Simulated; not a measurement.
Records of electronic-structure calculations.

## 1T-PdS2 bilayer (AA) in a perpendicular field

The cell holds 6 atoms: 4 S and 2 Pd. Its edges and angles: a = 3.541 Å, b = 3.541 Å, c = 25.074 Å, α = 90.0°, β = 90.0°, γ = 120.0°. Regions: layer 1: 1T-PdS2, 3 atoms (2 S and 1 Pd); layer 2: 1T-PdS2, 3 atoms (2 S and 1 Pd). Vacuum lies along c.

```yaml
method: plane-wave DFT, PBE-D3(BJ), built-in PAW (and 3 further levels or steps)
program: unnamed code
settings_of_one_run: cutoff 420 eV, 18×18×1 k-mesh, smearing width 0.05 eV, 2 layers, stack 1T-PdS2 bilayer (AA), PAW set soft 2
cost: 11 runs, 7.9 min in all on 4 threads of Arm Neoverse V1, shared host (the runs of this entry)
notes: The program’s warnings: xc potential rough in thin density. The main runs have no spin polarisation; a magnetic state could lie lower and would change these results. The field series itself is without spin-orbit coupling.
gap_without_field: none
work_function_upper_face: 5.40 eV
equivalent_conductor_thickness_atoms_held: 8.99 Å
```

The induced dipole equals that of a perfect conductor 8.99 Å thick, while the outer atoms lie 7.07 Å apart. There is no gap over 0.03 eV, with or without the field.

[Logs are printed without paths, hosts, clocks, repeated set-up lines and the standing remarks that a program may print on its own settings, such as how far it seeks lower states.]

[Hosts, paths, dates, database ids (printed as entryN), source tags and the programs' standing remarks are cut or masked in the printed files.]

[Maps of the electrostatic potential energy from the program leave out the sawtooth potential of an applied field or a dipole correction, so their vacuum need not be flat; planar profiles and work functions include it.]
